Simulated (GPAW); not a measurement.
# Magnetic state of Co2 Ta6 Co2 110 from several starts, part 2 of 2

Aim: find out whether Co2 Ta6 Co2 110 carries moments, and which collinear order costs least.

GPAW 26.7.0; PBE; plane waves with GPAW's PAW setups, scalar-relativistic.

So far. Step 2 (Start 1: ferro ++++): After 63 cycles the largest moment stands at 1.95 μB.

## (3) Start 2: antiferro ++--

Reversing part of the moments tests the sign of the couplings between them.

order2.py reads:

```python
import json
import numpy as np
from ase import Atoms
from ase.parallel import paropen, parprint
from gpaw import GPAW

atoms = Atoms(['Co', 'Co', 'Ta', 'Ta', 'Ta', 'Ta', 'Ta', 'Ta', 'Co', 'Co'],
    cell=[[1.6515, -2.335574, 0.0],
         [1.6515, 2.335574, 0.0],
         [0.0, 0.0, 30.316395]],
    scaled_positions=[[0.0, 0.0, 0.197913],
         [0.5, 0.5, 0.245374],
         [0.0, 0.0, 0.307588],
         [0.5, 0.5, 0.384553],
         [0.0, 0.0, 0.461518],
         [0.5, 0.5, 0.538482],
         [0.0, 0.0, 0.615447],
         [0.5, 0.5, 0.692412],
         [0.0, 0.0, 0.754626],
         [0.5, 0.5, 0.802087]],
    pbc=True,
    magmoms=[1.8, 1.8, 0.0, 0.0, 0.0, 0.0, 0.0, 0.0, -1.8, -1.8])
atoms.calc = GPAW(mode={'name': 'pw', 'ecut': 450},
    xc='PBE',
    kpts={'size': (20, 20, 1), 'gamma': True},
    occupations={'name': 'fermi-dirac', 'width': 0.05},
    convergence={'density': 1e-05, 'energy': 1e-05},
    maxiter=200,
    mixer={'name': 'pulay', 'beta': 0.03, 'nmaxold': 8, 'weight': 100},
    symmetry={'tolerance': 1e-4},
    txt='order2.txt')
e = atoms.get_potential_energy(force_consistent=True)
res = {'free_energy': e, 'energy_sigma0': atoms.get_potential_energy(), 'fermi_energy': atoms.calc.get_fermi_level()}
res['moments'] = atoms.get_magnetic_moments().tolist()
res['total'] = atoms.get_magnetic_moment()
parprint('site moments (muB):', np.round(res['moments'], 3))
parprint(f"total moment: {res['total']:.3f} muB")
parprint(f'free energy: {e:.6f} eV')
atoms.calc.write('order2.gpw')
with paropen('results.json', 'w') as f:
    json.dump(res, f)
```

Run with:

```console
$ OMP_NUM_THREADS=1 mpirun -n 8 gpaw python order2.py > order2.log
```

Numbers of over 12 decimals in the logs are rounded to 6 here.

What it wrote:

```text
site moments (muB): [ 1.945  1.428  0.006 -0.006  0.003 -0.003  0.006 -0.006 -1.428 -1.945]
total moment: 0.000 muB
free energy: -88.067067 eV

--- order2.txt ---
Input parameters:
  mode=PW(ecut=450),
  convergence={'density': 1e-05, 'energy': 1e-05},
  kpts=MonkhorstPack(size=(20, 20, 1), gamma=True),
  maxiter=200,
  mixer=Pulay(name='pulay', nmaxold=8, beta=0.03, weight=100, sigma=0.015, g_ss=None),
  occupations=Occupations(name='fermi-dirac', width=0.05),
  symmetry=Symmetry(tolerance=0.0001),
  xc=XC(name='PBE')

Diagonalizing LCAO Hamiltonian
Converting LCAO to pw mode

           Co

       Co

           Ta

       Ta

           Ta

       Ta

           Ta

       Ta

           Co

       Co

Atoms  # Å, Bohr magnetons
|   | symbol |        x |        y |         z |    initial magnetic moments |
|---|--------|----------|----------|-----------|-----------------------------|
| 0 |     Co | 0.000000 | 0.000000 |  6.000009 | ( 0.0000,  0.0000,  1.8000) |
| 1 |     Co | 1.651500 | 0.000000 |  7.438855 | ( 0.0000,  0.0000,  1.8000) |
| 2 |     Ta | 0.000000 | 0.000000 |  9.324959 | ( 0.0000,  0.0000,  0.0000) |
| 3 |     Ta | 1.651500 | 0.000000 | 11.658261 | ( 0.0000,  0.0000,  0.0000) |
| 4 |     Ta | 0.000000 | 0.000000 | 13.991562 | ( 0.0000,  0.0000,  0.0000) |
| 5 |     Ta | 1.651500 | 0.000000 | 16.324833 | ( 0.0000,  0.0000,  0.0000) |
| 6 |     Ta | 0.000000 | 0.000000 | 18.658134 | ( 0.0000,  0.0000,  0.0000) |
| 7 |     Ta | 1.651500 | 0.000000 | 20.991436 | ( 0.0000,  0.0000,  0.0000) |
| 8 |     Co | 0.000000 | 0.000000 | 22.877540 | ( 0.0000,  0.0000, -1.8000) |
| 9 |     Co | 1.651500 | 0.000000 | 24.316386 | ( 0.0000,  0.0000, -1.8000) |

Unit cell  # Å
| periodic |        x |         y |         z |   lengths |     angles |
|----------|----------|-----------|-----------|-----------|------------|
|      yes | 1.651500 | -2.335574 |  0.000000 |  2.860482 |  90.000000 |
|      yes | 1.651500 |  2.335574 |  0.000000 |  2.860482 |  90.000000 |
|      yes | 0.000000 |  0.000000 | 30.316395 | 30.316395 | 109.471228 |

Number of symmetries: 4

BZ-sampling:
  Number of BZ points: 400
  Number of IBZ points: 111

  Monkhorst-Pack size: [20, 20, 1]
  Monkhorst-Pack shift: [0.025, 0.025, 0.0]

Plane wave coefficients: 5142
Cutoff: 450.000000 eV

Spin-components: 2 (collinear spins)
Bands:           73
Projectors:      60
Spin-degeneracy: 1
Datatype:        complex128

Parallelization:
  kpt:    8
  domain: 1
  band:   1

Density:
  Valence electrons: 114.0
  Components: 2
  Grid points: [ 14  14 150]
  Charge: 0.0  # |e|

Potential:
  Grid points: [ 14  14 150]

[... setups left out ...]
Reference energy: -2696645.488028  # eV

eigensolver:
  PPCG
  Converge bands: occupied
  niter=2

density mixing:
  Pulay-Mixer
  Linear mixing parameters: 0.03
  Old densities: 8
  Fourier metric: weight=100, sigma=0.015

occupation numbers:
  Fermi-Dirac:
    width: 0.0500  # eV

poisson solver:
  ecut: 3600.000000  # eV

xc functional:
  name: PBE with 2 nearest neighbor stencil

convergence criteria:
- Maximum integral of absolute [dens]ity change: 1e-05 electrons / valence electron
- Maximum [total energy] change in last 3 cyles: 1e-05 eV / valence electron
- Maximum integral of absolute [eigenst]ate change: 4e-08 eV^2 / valence electron
maximum number of iterations: 200

SCF iterations
|iter     |      energy | eigst |  dens |  magmom |
|---------|-------------|-------|-------|---------|
|iter:   1|       0s |  -90.281580 | +0.22 |       |  +0.0000|
|iter:   2|      15s |  -89.726644 | -1.35 | -1.07 |  -0.0000|
|iter:   3|      30s |  -89.743022 | -2.15 | -1.12 |  +0.0000|
|iter:   4|      45s |  -89.241421 | -2.09 | -1.16 |  -0.0000|
|iter:   5|      60s |  -88.543783 | -1.81 | -1.16 |  +0.0000|
|iter:   6|      76s |  -88.042236 | -1.34 | -1.27 |  -0.0000|
|iter:   7|      91s |  -88.004385 | -2.34 | -1.42 |  +0.0000|
|iter:   8|     106s |  -88.007705 | -1.54 | -1.42 |  -0.0000|
|iter:   9|     121s |  -87.911723 | -2.02 | -1.61 |  +0.0001|
|iter:  10|     136s |  -87.914116 | -3.05 | -1.74 |  -0.0007|
[... 39 iterations left out ...]
|iter:  50|     693s |  -88.011761c| -8.02c| -4.56 |  +0.0000|
|iter:  51|     700s |  -88.011769c| -7.97c| -4.60 |  +0.0000|
|iter:  52|     707s |  -88.011774c| -8.16c| -4.67 |  +0.0000|
|iter:  53|     714s |  -88.011784c| -7.77c| -4.72 |  -0.0000|
|iter:  54|     721s |  -88.011790c| -7.98c| -4.77 |  +0.0000|
|iter:  55|     728s |  -88.011792c| -8.24c| -4.84 |  +0.0000|
|iter:  56|     735s |  -88.011791c| -8.50c| -4.89 |  +0.0000|
|iter:  57|     742s |  -88.011793c| -8.68c| -4.95 |  +0.0000|
|iter:  58|     749s |  -88.011791c| -8.55c| -4.99 |  +0.0000|
|iter:  59|     756s |  -88.011793c| -8.74c| -5.09c|  +0.0000|

Converged in 59 steps
Energy contributions relative to reference atoms: (reference = -2696645.488028)

Energy contributions:
  Kinetic:          92.251742
  Coulomb:         -88.131507
  Zero:             -0.555848
  External:          0.000000
  Xc:              -91.520905
  Entropy:          -0.110549
  Spinorbit:         0.000000
  ----------------------------
  Free energy:     -88.067067
  Extrapolated:    -88.011793

dipole moment: (-53.381913, 0.000000, -0.000173)  # |e|*Ang

Total magnetic moment: (0.000000, 0.000000, 0.000000)

Local magnetic moments
|        x |        y |         z |
|----------|----------|-----------|
| 0.000000 | 0.000000 |  1.945379 |  # Co   0
| 0.000000 | 0.000000 |  1.427907 |  # Co   1
| 0.000000 | 0.000000 |  0.005803 |  # Ta   2
| 0.000000 | 0.000000 | -0.005829 |  # Ta   3
| 0.000000 | 0.000000 |  0.003475 |  # Ta   4
| 0.000000 | 0.000000 | -0.003475 |  # Ta   5
| 0.000000 | 0.000000 |  0.005830 |  # Ta   6
| 0.000000 | 0.000000 | -0.005803 |  # Ta   7
| 0.000000 | 0.000000 | -1.427907 |  # Co   8
| 0.000000 | 0.000000 | -1.945379 |  # Co   9

Fermi level: 6.037
Eigenvalues  # (at kpt = [-0.000, -0.000, 0.000])
| band index |      eig [eV] | occ [0-1] |      eig [eV] | occ [0-1] |
|------------|---------------|-----------|---------------|-----------|
|          0 |       -61.174 |     1.000 |       -61.174 |     1.000 |
|        ... |               |           |               |           |
|         47 |         4.860 |     1.000 |         4.860 |     1.000 |
|         48 |         5.140 |     1.000 |         5.140 |     1.000 |
|         49 |         5.408 |     1.000 |         5.408 |     1.000 |
|         50 |         5.525 |     1.000 |         5.525 |     1.000 |
|         51 |         5.528 |     1.000 |         5.528 |     1.000 |
|         52 |         5.703 |     0.999 |         5.703 |     0.999 |
|         53 |         5.925 |     0.904 |         5.925 |     0.904 |
|         54 |         5.933 |     0.890 |         5.933 |     0.890 |
|         55 |         6.057 |     0.403 |         6.057 |     0.403 |
|         56 |         6.193 |     0.043 |         6.193 |     0.043 |
|         57 |         6.232 |     0.020 |         6.232 |     0.020 |
|         58 |         6.292 |     0.006 |         6.292 |     0.006 |
|         59 |         6.388 |     0.001 |         6.388 |     0.001 |
|         60 |         6.542 |     0.000 |         6.542 |     0.000 |
|         61 |         6.638 |     0.000 |         6.638 |     0.000 |
|         62 |         6.693 |     0.000 |         6.693 |     0.000 |
|        ... |               |           |               |           |
|         72 |         9.523 |     0.000 |         9.523 |     0.000 |

No gap
No difference between direct/indirect transitions
```

Elapsed: 13 min, on 8 MPI ranks of Arm Neoverse V2, shared host; peak memory 3.3 GiB; 1.7 h of CPU time.

Spin moment in the augmentation sphere by atom:

```tsv
atom	spin moment in the augmentation sphere (μB)
Co1	1.95
Co2	1.43
Ta3	0.01
Ta4	-0.01
Ta5	0.00
Ta6	0.00
Ta7	0.01
Ta8	-0.01
Co9	-1.43
Co10	-1.95
```

This step gave:

| Quantity | Value |
| --- | --- |
| magnetization | 0 μB |
| final state | antiferromagnetic |

It lies 0.998 meV a seeded atom over the first start, and its largest moment is 1.95 μB against 1.95 μB.

## (4) The states side by side

These are free energies at a smearing of 0.05 eV, so its entropy term is in the differences. They are divided by the number of seeded atoms, so that cells of unlike size compare.

Orders:

```tsv
start	final state	typed order kept	energy over the lowest (meV a seeded atom)	largest site moment (μB)	net moment (μB a primitive cell)	mesh matched	CPU time (s)
ferro ++++	ferromagnetic	yes	0	1.947	6.771	yes	7617
antiferro ++--	antiferromagnetic	yes	0.9975	1.945	0	yes	6257
```

## (5) What came out

* lowest state found: ferromagnetic (typed ferro ++++)
* largest site moment: 1.95 μB
* next state: antiferromagnetic, 0.998 meV a seeded atom higher

What this shows: The lowest state found is ferromagnetic, reached from the start ferro ++++, with moments up to 1.95 μB. The two lowest states lie so close that the mesh, the functional or spin–orbit coupling could swap them. Only 2 starts are shown; other collinear patterns, canted and longer-period orders are not.

[Logs and program files are shortened in this print: banners, set-up blocks, solver, clock and traceback lines can be left out without a mark of their own.]

[Logs are printed without paths, hosts, clocks, repeated set-up lines and the standing remarks that a program may print on its own settings, such as how far it seeks lower states.]

[Hosts, paths, dates, database ids (printed as entryN), source tags and the programs' standing remarks are cut or masked in the printed files.]

[Where a cell is said to come from a database of computed structures, the database is the Materials Project.]
